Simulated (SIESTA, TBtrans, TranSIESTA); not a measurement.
# Transport through 11 atomic layers of ZnSe(001), Se-terminated, between Au(100) leads (relaxed at zero bias, lead layers held), part 2 of 4

Which level of theory is enough for the transmission of 11 atomic layers of ZnSe(001), Se-terminated, between Au(100) leads (relaxed at zero bias, lead layers held)? The current runs along the third cell vector; the first and last atoms are layers of the leads.

SIESTA 5.4.2, TranSIESTA 5.4.2 and TBtrans 5.4.2; PBE, numerical atomic orbitals (DZP), PseudoDojo norm-conserving files converted to PSML; other levels are named step by step (the session's first sound run).

So far. Step 2 (Relaxing the channel): The path lists 9 of the run's 10 geometries; the energy of the last one is missing from the table. From the first geometry to the last the energy changes by -0.712 eV. Step 3 (One principal layer of the lead): SIESTA lists orbital radii in bohr. The longest on the lead's atoms, 6.13 bohr, is 3.24 Å, so two such orbitals overlap up to 6.49 Å; the nearest atoms of layers two apart are 10.63 Å apart.

## Step 4: The junction at zero bias

This step: PBE, numerical atomic orbitals (DZP), PseudoDojo norm-conserving files converted to PSML; open system by non-equilibrium Green functions (TranSIESTA 5.4.2).

System of this step: 11 atomic layers of ZnSe(001), Se-terminated, between Au(100) leads as built, then relaxed. The cell holds 37 atoms: 26 Au, 6 Se and 5 Zn. Its edges and angles: a = 4.170 Å, b = 4.170 Å, c = 42.255 Å, α = 90.0°, β = 90.0°, γ = 90.0°. Regions: left electrode layer, 8 atoms (8 Au); scattering region, 21 atoms (10 Au, 6 Se and 5 Zn); right electrode layer, 8 atoms (8 Au). The structure's axis is c.

The scattering region is made self-consistent with the leads attached; the density comes from a contour in the complex plane, and the charge is free to flow in or out.

File DEV.fdf:

```
SystemLabel DEV
NumberOfAtoms 37
NumberOfSpecies 3
%block ChemicalSpeciesLabel
  1 79 Au
  2 34 Se
  3 30 Zn
%endblock ChemicalSpeciesLabel
LatticeConstant 1.0 Ang
%block LatticeVectors
  4.170000 0.000000 0.000000
  0.000000 4.170000 0.000000
  0.000000 0.000000 42.254891
%endblock LatticeVectors
AtomicCoordinatesFormat Ang
%block AtomicCoordinatesAndAtomicSpecies
  0.000000 0.000000 1.042500 1
  2.085000 2.085000 1.042500 1
  2.085000 0.000000 3.127500 1
  0.000000 2.085000 3.127500 1
  0.000000 0.000000 5.212500 1
  2.085000 2.085000 5.212500 1
  2.085000 0.000000 7.297500 1
  0.000000 2.085000 7.297500 1
  -0.000000 0.000000 9.315194 1
  2.085000 2.085000 9.301234 1
  2.085000 0.000000 11.232670 1
  -0.000000 2.085000 11.389349 1
  -0.000000 0.000000 13.225969 2
  2.085000 -0.000000 14.611744 3
  2.085000 2.085000 15.974863 2
  -0.000000 2.085000 17.344929 3
  0.000000 -0.000000 18.711715 2
  2.085000 0.000000 20.085287 3
  2.085000 2.085000 21.456921 2
  0.000000 2.085000 22.825229 3
  0.000000 -0.000000 24.195214 2
  2.085000 -0.000000 25.562917 3
  2.085000 2.085000 26.950630 2
  2.085000 0.000000 28.956502 1
  0.000000 2.085000 28.802732 1
  -0.000000 0.000000 30.908016 1
  2.085000 2.085000 30.892232 1
  2.085000 0.000000 32.930048 1
  -0.000000 2.085000 32.933043 1
  0.000000 0.000000 34.957391 1
  2.085000 2.085000 34.957391 1
  2.085000 0.000000 37.042391 1
  0.000000 2.085000 37.042391 1
  0.000000 0.000000 39.127391 1
  2.085000 2.085000 39.127391 1
  2.085000 0.000000 41.212391 1
  0.000000 2.085000 41.212391 1
%endblock AtomicCoordinatesAndAtomicSpecies
XC.Functional GGA
XC.Authors PBE
PAO.BasisSize DZP
PAO.EnergyShift 0.01 Ry
PAO.SplitNorm 0.15
Mesh.Cutoff 300 Ry
ElectronicTemperature 300 K
Spin non-polarized
MaxSCFIterations 200
SCF.MustConverge true
SCF.DM.Tolerance 0.002
SCF.H.Tolerance 0.03 eV
TS.SCF.DM.Tolerance 0.0001
TS.SCF.H.Tolerance 2.205e-04 Ry
SCF.Mixer.Method Pulay
SCF.Mixer.Weight 0.05
SCF.Mixer.History 10
WriteMullikenPop 1
%block kgrid.MonkhorstPack
  6 0 0 0.0
  0 6 0 0.0
  0 0 2 0.0
%endblock kgrid.MonkhorstPack
%block TS.Elecs
  Left
  Right
%endblock TS.Elecs
%block TS.Elec.Left
  HS ELEC.TSHS
  DM-init bulk
  chemical-potential Left
  semi-inf-direction -A3
  electrode-position 1
  bulk true
  Eta 0.0001 eV
  Out-of-core true
  tbt.Out-of-core false
%endblock TS.Elec.Left
%block TS.Elec.Right
  HS ELEC.TSHS
  DM-init bulk
  chemical-potential Right
  semi-inf-direction +A3
  electrode-position end -1
  bulk true
  Eta 0.0001 eV
  Out-of-core true
  tbt.Out-of-core false
%endblock TS.Elec.Right
%block TS.ChemPots
  Left
  Right
%endblock TS.ChemPots
%block TS.ChemPot.Left
  mu V/2
  contour.eq
    begin
      C-Left
      T-Left
    end
%endblock TS.ChemPot.Left
%block TS.Contour.C-Left
  part circle
  from -150.0 eV + V/2 to -10 kT + V/2
  points 40
  method g-legendre
%endblock TS.Contour.C-Left
%block TS.Contour.T-Left
  part tail
  from prev to inf
  points 10
  method g-fermi
%endblock TS.Contour.T-Left
%block TS.ChemPot.Right
  mu -V/2
  contour.eq
    begin
      C-Right
      T-Right
    end
%endblock TS.ChemPot.Right
%block TS.Contour.C-Right
  part circle
  from -150.0 eV - V/2 to -10 kT - V/2
  points 40
  method g-legendre
%endblock TS.Contour.C-Right
%block TS.Contour.T-Right
  part tail
  from prev to inf
  points 10
  method g-fermi
%endblock TS.Contour.T-Right
TS.Elecs.Neglect.Principal true
TS.Contours.Eq.Pole 2.5 eV
%block TS.Contours.nEq
  neq
%endblock TS.Contours.nEq
%block TS.Contour.nEq.neq
  part line
  from -|V|/2 - 5 kT to |V|/2 + 5 kT
  delta 0.02 eV
  method mid-rule
%endblock TS.Contour.nEq.neq
Diag.ParallelOverK true
SaveElectrostaticPotential true
DM.UseSaveDM true
SolutionMethod transiesta
TS.Voltage 0 eV
TS.SCF.dQ.Converge false
TS.Contours.nEq.Eta 0.005 eV
```

Launch:

```sh
$ OMP_NUM_THREADS=1 mpirun -n 4 siesta DEV.fdf > dzp.scf0.out
```

What it wrote:

```text
[set-up: chosen lines alone; mixer, timer, moment and ruler lines and repeats of a warning are left out throughout]
                           *  WELCOME TO SIESTA  *
reinit: Reading from file DEV.fdf
reinit: System Label: DEV
Semicore shell(s) with  8 electrons included in the valence for Au
Semicore shell(s) with 10 electrons included in the valence for Se
Semicore shell(s) with  8 electrons included in the valence for Zn
# WARNING: This information might be incomplete!
siesta: System type = bulk
initatomlists: Number of atoms, orbitals, and projectors:     37   697   848
redata: Spin configuration                          = none
redata: Mesh Cutoff                                 =   300.0000 Ry
redata: Max. number of SCF Iter                     =      200
Total number of electrons:   690.000000
siesta: k-grid: Number of k-points = 46
Electrode: Left has very few k-points in the semi-infinite direction, at least 20 is recommended.
ts: Voltage                                         =    0.0000 Volts
ts: Electronic temperature                          =  300.000000 K
ts: Solution method                                 =    BTD
ts:           >> Electrodes <<
ts: >> Left
ts:   Semi-infinite direction for electrode         = negative wrt. E3
ts:   Chemical shift                                =    0.000000 eV
ts:   Electronic temperature                        =  300.000000 K
ts:   Bulk H, S in electrode region                 =    T
ts: >> Right
ts:   Semi-infinite direction for electrode         = positive wrt. E3
ts:   Chemical shift                                =    0.000000 eV
ts:   Electronic temperature                        =  300.000000 K
ts:   Bulk H, S in electrode region                 =    T
ts:            >> Residual contour <<
ts:    Number of poles                              =   16
ts:          >> Equilibrium contour <<
 Left principal cell is perfect!
 Right principal cell is perfect!
Attempting to read DM, EDM from TSDE file... Failed...
Attempting to read DM from file... Failed...
transiesta: Initialization run using siesta
InitMesh: MESH = 48 x 48 x 450 = 1036800
InitMesh: Mesh cutoff (required, used) =   300.000   313.453 Ry
[...]
iscf     Eharris(eV)        E_KS(eV)     FreeEng(eV)     dDmax    Ef(eV) dHmax(eV)
   scf:    1  -152333.260444  -152784.494874  -152784.519991  1.943286  0.491240100.471661
   scf:    2  -139101.672714  -148570.378244  -148570.466025  1.830015  2.929426921.606956
   scf:    3  -153227.710049  -152908.815493  -152908.836655  1.839419  0.454300 55.171749
   scf:    4  -152934.899869  -152923.419091  -152923.443322  0.083268  0.300393 55.985117
   scf:    5  -152903.753361  -152922.383650  -152922.405205  0.074075  0.203941 61.284520
   scf:    6  -153020.002975  -152980.461103  -152980.482718  0.224527 -0.319014 48.874749
   scf:    7  -152165.835217  -152703.707339  -152703.748045  0.292784 -0.771550248.588324
   scf:    8  -153116.675983  -153014.402315  -153014.430759  0.225638 -1.299101 53.247062
   scf:    9  -153045.646438  -153036.574026  -153036.599568  0.219350 -1.987983  7.071800
   scf:   10  -153039.043959  -153038.036040  -153038.062223  0.064726 -2.165566  2.276344
   scf:   11  -153038.405579  -153038.364564  -153038.390825  0.055792 -2.252737  4.181533
   scf:   12  -153038.462939  -153038.427172  -153038.453209  0.009992 -2.252256  4.991147
   scf:   13  -153037.854630  -153038.243947  -153038.269322  0.025357 -2.304134  8.500157
   scf:   14  -153038.305426  -153038.288990  -153038.314678  0.012062 -2.302919  8.176786
   scf:   15  -153038.741086  -153038.584314  -153038.610207  0.012655 -2.276291  3.925018
   scf:   16  -153038.663637  -153038.627000  -153038.652990  0.005176 -2.280392  3.102235
   scf:   17  -153038.655658  -153038.641945  -153038.667942  0.003207 -2.283662  2.697211
   scf:   18  -153038.688741  -153038.681469  -153038.707625  0.010409 -2.283714  0.200691
   scf:   19  -153038.683323  -153038.682593  -153038.708742  0.002853 -2.292121  0.063338
   scf:   20  -153038.682720  -153038.682725  -153038.708897  0.001320 -2.297624  0.060267
   scf:   21  -153038.682809  -153038.682784  -153038.708943  0.000464 -2.297867  0.029595
SCF Convergence by DM+H criterion
max |DM_out - DM_in|         :     0.0004641042
max |H_out - H_in|      (eV) :     0.0295945959
SCF cycle converged after 21 iterations
[...]
*  WELCOME TO TRANSIESTA  *
[...]
transiesta: Initializing bulk DM in electrodes.
[...]
transiesta: Charge distribution, target =    690.00000
Total charge                  [Q]  :    690.01657
Device                        [D]  :    384.86947
Left                          [E1] :   150.85302
Left                 / device [C1] :     1.14068
Right                         [E2] :   150.85302
Right                / device [C2] :     1.15340
Other                         [O]  :      1.14698
Excess charge                [dQ]  :  1.65729E-02
ts-q:         D        E1        C1        E2        C2         dQ
ts-q:   385.340   150.853     1.481   150.853     1.457  0.113E+01
[...]
iscf     Eharris(eV)        E_KS(eV)     FreeEng(eV)     dDmax    Ef(eV) dHmax(eV)
ts-scf:    1  -172596.778164  -172591.339749  -172591.339749  0.243157 -2.297867 15.974446
[... further lines left out ...]
ts-q:   384.879   150.853     1.197   150.853     1.193  0.122E+00
ts-scf:    7  -172585.073488  -172584.417134  -172584.417134  0.019066 -2.297867  0.769410
ts-q:   384.841   150.853     1.117   150.853     1.135 -0.545E-01
ts-scf:    8  -172579.062762  -172581.815124  -172581.815124  0.034447 -2.297867  2.086850
ts-q:   384.879   150.853     1.175   150.853     1.177  0.839E-01
ts-scf:    9  -172585.899391  -172583.894258  -172583.894258  0.026733 -2.297867  0.202460
ts-q:   384.833   150.853     1.125   150.853     1.140 -0.492E-01
ts-scf:   10  -172580.673132  -172582.325789  -172582.325789  0.025489 -2.297867  1.634679
ts-q:   384.835   150.853     1.128   150.853     1.142 -0.419E-01
ts-scf:   11  -172582.526711  -172582.426420  -172582.426420  0.001208 -2.297867  1.537735
ts-q:   384.855   150.853     1.165   150.853     1.169  0.421E-01
ts-scf:   12  -172585.421978  -172583.932283  -172583.932283  0.012158 -2.297867  0.289839
ts-q:   384.861   150.853     1.170   150.853     1.173  0.567E-01
ts-scf:   13  -172584.330025  -172584.129441  -172584.129441  0.002235 -2.297867  0.102456
ts-q:   384.865   150.853     1.172   150.853     1.174  0.642E-01
ts-scf:   14  -172584.352917  -172584.240154  -172584.240154  0.001265 -2.297867  0.015332
ts-q:   384.865   150.853     1.172   150.853     1.174  0.635E-01
ts-scf:   15  -172584.217166  -172584.228774  -172584.228774  0.000258 -2.297867  0.012073
ts-q:   384.865   150.853     1.172   150.853     1.174  0.640E-01
ts-scf:   16  -172584.242471  -172584.235535  -172584.235535  0.000141 -2.297867  0.004054
ts-q:   384.865   150.853     1.172   150.853     1.174  0.641E-01
ts-scf:   17  -172584.227562  -172584.231536  -172584.231536  0.000206 -2.297867  0.001551
ts-q:   384.865   150.853     1.172   150.853     1.174  0.641E-01
ts-scf:   18  -172584.229230  -172584.230388  -172584.230388  0.000022 -2.297867  0.001344
SCF Convergence by DM+H criterion
max |DM_out - DM_in|         :     0.0000220516
max |H_out - H_in|      (eV) :     0.0013441695
     Q(TS) - Q(dev)          :     0.0640650212
SCF cycle converged after 18 iterations
[...]
siesta: E_KS(eV) =          -153038.6060
[...]
Max    2.147271    constrained
[...]
Max    2.147271    constrained
[...]
transiesta: Charge distribution, target =    690.00000
Total charge                  [Q]  :    690.06407
Device                        [D]  :    384.86527
Left                          [E1] :   150.85302
Left                 / device [C1] :     1.17187
Right                         [E2] :   150.85302
Right                / device [C2] :     1.17390
Other                         [O]  :      1.14698
Excess charge                [dQ]  :  6.40650E-02
[...]
siesta: Final energy (eV):
siesta:  Band Struct. =  -24202.374891
siesta:       Kinetic =   55513.593506
siesta:       Hartree =   89777.251387
siesta:         Edftu =       0.000000
siesta:       Eso     =       0.000000
siesta:    Ext. field =       0.000000
siesta:         Exch. =  -24002.000163
siesta:         Corr. =   -1435.591215
siesta:     Bulk bias =       0.000000
siesta:   Exch.-corr. =  -25437.591378
siesta:  Ion-electron = -239819.706476
siesta:       Ion-ion =  -33072.153082
siesta:       Ekinion =       0.000000
siesta: D3 dispersion =       0.000000
siesta:         Total = -153038.606044
ts:         E-dN  =       0.000000
ts:     Band Stru =  -14017.018911
ts:       Kinetic =   37046.904953
ts:      Ion-elec = -240898.642268
ts:         Total = -172584.230388
siesta:         Fermi =      -2.297867
[...]
WARNING: BASIS_ENTHALPY and BASIS_HARRIS_ENTHALPY files are deprecated. They will be removed in future releases.
[...]
Job completed
Job completed
```

Run time: 11 min. Hardware: 4 MPI ranks of Arm Neoverse V1, shared host; peak memory 1.3 GiB.

This step gave:

- orbitals: 697
- excess charge of the open region: 0.0641 e

The open region is not held to a fixed charge; it ends 0.064 electron over neutrality, which can shift levels.

## Step 5: T(E) at 0 V

This step: PBE, numerical atomic orbitals (DZP), PseudoDojo norm-conserving files converted to PSML; open system by non-equilibrium Green functions (TBtrans 5.4.2).

T(E) comes from the Green function of the saved Hamiltonian with both leads attached, energy by energy.

File TBT.fdf:

```
TS.Voltage 0 eV
%block TBT.k
  12 0 0 0.0
  0 12 0 0.0
  0 0 1 0.0
%endblock TBT.k
%block TBT.Contour.line
  from -0.62 eV to 0.62 eV
  delta 0.04 eV
  method mid-rule
%endblock TBT.Contour.line
TBT.T.Bulk true
TBT.DOS.Gf true
TBT.T.Eig 0
TBT.Elecs.Eta 0.0001 eV
%include DEV.fdf
```

Launch:

```sh
$ OMP_NUM_THREADS=1 mpirun -n 4 tbtrans TBT.fdf > dzp.tbt0.out
```

What it wrote:

```text
[set-up: chosen lines alone; mixer, timer, moment and ruler lines and repeats of a warning are left out throughout]
                           *  WELCOME TO TBtrans  *
reinit: Reading from file TBT.fdf
reinit: System Label: DEV
tbt: Number of transport k-points = 74
tbt: Electronic temperature (reference)             =  300.0000 K
tbt: No applied bias
tbt:           >> Electrodes <<
tbt: >> Left
tbt:   Chemical shift                               =    0.000000 eV
tbt:   Electronic temperature                       =  300.000000 K
tbt:   Electrode self-energy imaginary Eta          =  0.1000E-03 eV
tbt: >> Right
tbt:   Chemical shift                               =    0.000000 eV
tbt:   Electronic temperature                       =  300.000000 K
tbt:   Electrode self-energy imaginary Eta          =  0.1000E-03 eV
ts:              >> TBtrans contour <<
 Left principal cell is perfect!
 Right principal cell is perfect!
Region (21): [A]-device
  [ 9 -- 29 ]
  [ 1 -- 8 ]
  [ 9 -- 14 ]
  [ 30 -- 37 ]
  [ 23 -- 29 ]
Region (5): [TRI] device region
tbt: [memory] sum of electrode and sparse: 9.847 MB
tbt: Estimated file size of DEV.TBT.nc: 6.135 MB
[...]
Currents (ensure entire Fermi function window):
Left -> Right, V [V] / I [A]:  0.00000     V /  0.00000     A
Left -> Right, V [V] / P [W]:  0.00000     V /  0.00000     W
```

Wall time 4.2 min (4 MPI ranks); peak memory 0.22 GiB.

This step gave:

```yaml
transmission_at_the_fermi_level: 0.003830
open_channels_of_the_lead: 1.923
conductance: 0.003847 G₀
conductance_per_area: 1.71e12 S/m²
thermopower: -4.237 μV/K
```

One spin. Table of transmission by energy, zero at the Fermi level:

```
energy (eV)  transmission
     -0.600       0.00762
     -0.560       0.00498
     -0.480       0.00422
     -0.440       0.00464
     -0.360       0.00566
     -0.320       0.00407
     -0.240       0.00372
     -0.200       0.00367
     -0.160       0.00365
     -0.080       0.00370
     -0.040       0.00375
      0.000       0.00383
      0.040       0.00393
      0.080       0.00405
      0.160       0.00437
      0.200       0.00458
      0.240       0.00481
      0.320       0.00540
      0.360       0.00577
      0.440       0.00668
      0.480       0.00725
      0.560       0.00871
      0.600       0.00964
```

At the mean Fermi level; k in fractions of b1, b2. Transmission by k, the first 40 of 74 rows:

| k1 | k2 | weight | t |
| --- | --- | --- | --- |
| -0.4167 | 0 | 0.01389 | 0.007379 |
| -0.3333 | 0 | 0.01389 | 0.005698 |
| -0.25 | 0 | 0.01389 | 0.006102 |
| -0.1667 | 0 | 0.01389 | 0.002452 |
| -0.08333 | 0 | 0.01389 | 0.03565 |
| 0 | 0 | 0.006944 | 0.237 |
| 0.5 | 0 | 0.006944 | 0.009233 |
| -0.4167 | 0.08333 | 0.01389 | 0.001907 |
| -0.3333 | 0.08333 | 0.01389 | 0.001496 |
| -0.25 | 0.08333 | 0.01389 | 0.001886 |
| -0.1667 | 0.08333 | 0.01389 | 4.60e-4 |
| -0.08333 | 0.08333 | 0.01389 | 0.00326 |
| 0 | 0.08333 | 0.01389 | 0.03569 |
| 0.08333 | 0.08333 | 0.01389 | 0.00326 |
| 0.1667 | 0.08333 | 0.01389 | 4.60e-4 |
| 0.25 | 0.08333 | 0.01389 | 0.001886 |
| 0.3333 | 0.08333 | 0.01389 | 0.001496 |
| 0.4167 | 0.08333 | 0.01389 | 0.001907 |
| 0.5 | 0.08333 | 0.01389 | 0.002106 |
| -0.4167 | 0.1667 | 0.01389 | 3.71e-6 |
| -0.3333 | 0.1667 | 0.01389 | 1.55e-5 |
| -0.25 | 0.1667 | 0.01389 | 3.43e-5 |
| -0.1667 | 0.1667 | 0.01389 | 2.67e-5 |
| -0.08333 | 0.1667 | 0.01389 | 4.62e-4 |
| 0 | 0.1667 | 0.01389 | 0.002596 |
| 0.08333 | 0.1667 | 0.01389 | 4.62e-4 |
| 0.1667 | 0.1667 | 0.01389 | 2.67e-5 |
| 0.25 | 0.1667 | 0.01389 | 3.43e-5 |
| 0.3333 | 0.1667 | 0.01389 | 1.55e-5 |
| 0.4167 | 0.1667 | 0.01389 | 3.71e-6 |
| 0.5 | 0.1667 | 0.01389 | 7.35e-7 |
| -0.4167 | 0.25 | 0.01389 | 2.10e-5 |
| -0.3333 | 0.25 | 0.01389 | 9.31e-6 |
| -0.25 | 0.25 | 0.01389 | 7.06e-8 |
| -0.1667 | 0.25 | 0.01389 | 3.28e-5 |
| -0.08333 | 0.25 | 0.01389 | 0.001747 |
| 0 | 0.25 | 0.01389 | 0.005682 |
| 0.08333 | 0.25 | 0.01389 | 0.001747 |
| 0.1667 | 0.25 | 0.01389 | 3.28e-5 |
| 0.25 | 0.25 | 0.01389 | 7.06e-8 |

Mulliken DOS an atom, one spin over height of the atomic layer and energy from the Fermi level.

Ten even steps from '0' (0.002 states/eV) to '9' (0.747 states/eV), each cell a mean:
```
1110000000001111
1110000000001111
1110000000001111
1110000000001122
1110000000001112
1110000000001111
1110000000001111
1110000000001111
1110000000001111
1110000000001111
2210000000001111
1110000000001111
1110000000001111
1110000000001111
1110000000001212
1110000000001112
1120000000002111
1390000000007311
1260000000005211
1240000000004211
2390100000004211
1230000000004211
```
Columns: height of the atomic layer (Å) from 9.31 to 32.9 (not evenly spaced); rows upwards: energy from the Fermi level (eV) from -0.6 to 0.6.

One spin. Table of open channels of the lead by energy, zero at the Fermi level:

energy (eV), open channels of the lead and a bar from the least value:
```
   -0.600       1.70 
   -0.560       1.70 
   -0.520       1.76 ######
   -0.480       1.76 ######
   -0.440       1.78 #########
   -0.400       1.78 #########
   -0.360       1.78 #########
   -0.320       1.76 ######
   -0.280       1.81 ############
   -0.240       1.81 ############
   -0.200       1.81 ############
   -0.160       1.81 ############
   -0.120       1.87 ##################
   -0.080       1.92 ########################
   -0.040       1.92 ########################
    0.000       1.92 ########################
    0.040       1.92 ########################
    0.080       1.87 ##################
    0.120       1.87 ##################
    0.160       1.92 ########################
    0.200       1.92 ########################
    0.240       1.92 ########################
    0.280       1.92 ########################
    0.320       1.98 ##############################
    0.360       1.98 ##############################
    0.400       1.98 ##############################
    0.440       1.98 ##############################
    0.480       1.92 ########################
    0.520       1.92 ########################
    0.560       1.98 ##############################
    0.600       1.98 ##############################
```

One spin; device region. Density of states, device against energy, zero at the Fermi level; read off at these points:

| energy (eV) | density of states, device (states/eV) |
| --- | --- |
| -0.600 | 2.12 |
| -0.560 | 2.57 |
| -0.520 | 3.44 |
| -0.480 | 2.34 |
| -0.440 | 2.18 |
| -0.400 | 3.53 |
| -0.360 | 3.43 |
| -0.320 | 1.77 |
| -0.280 | 1.70 |
| -0.240 | 1.82 |
| -0.200 | 2.01 |
| -0.160 | 1.73 |
| -0.120 | 1.70 |
| -0.080 | 1.72 |
| -0.040 | 1.74 |
| 0.000 | 1.78 |
| 0.040 | 1.98 |
| 0.080 | 1.60 |
| 0.120 | 1.58 |
| 0.160 | 1.58 |
| 0.200 | 1.58 |
| 0.240 | 1.58 |
| 0.280 | 1.59 |
| 0.320 | 1.63 |
| 0.360 | 1.69 |
| 0.400 | 1.78 |
| 0.440 | 1.96 |
| 0.480 | 1.54 |
| 0.520 | 1.56 |
| 0.560 | 1.58 |
| 0.600 | 1.60 |

The conductance is 0.00385 G0. The thermopower is negative, since T(E) rises through the Fermi level. A single transverse k-point gives 43 % of T at the Fermi level, so the value hangs on the mesh. By hand: With G0 = 2e²/h = 77.48 µS, G = 0.00385 × 77.48 µS = 0.298 µS, a resistance of 3.35 MΩ a cell. Mott's formula S = −(π²k²T/3e) d ln T/dE has the factor 7.33 µV/K × eV at 300 K; T(−0.05 eV) = 0.003739 and T(+0.05 eV) = 0.003960 give a slope of 0.575 per eV and S ≈ -4.22 µV/K, against -4.24 from the full integral. Per area that is a resistance of 0.583 Ω µm². The largest transmission lies at normal incidence, 0.24.

(Part 2 of 4 ends here.)

[Logs are printed without paths, hosts, clocks, repeated set-up lines and the standing remarks that a program may print on its own settings, such as how far it seeks lower states.]

[Hosts, paths, dates, database ids (printed as entryN), source tags and the programs' standing remarks are cut or masked in the printed files.]

[The hand estimate by Mott's formula is printed only where it lies within 25 % of the full integral.]
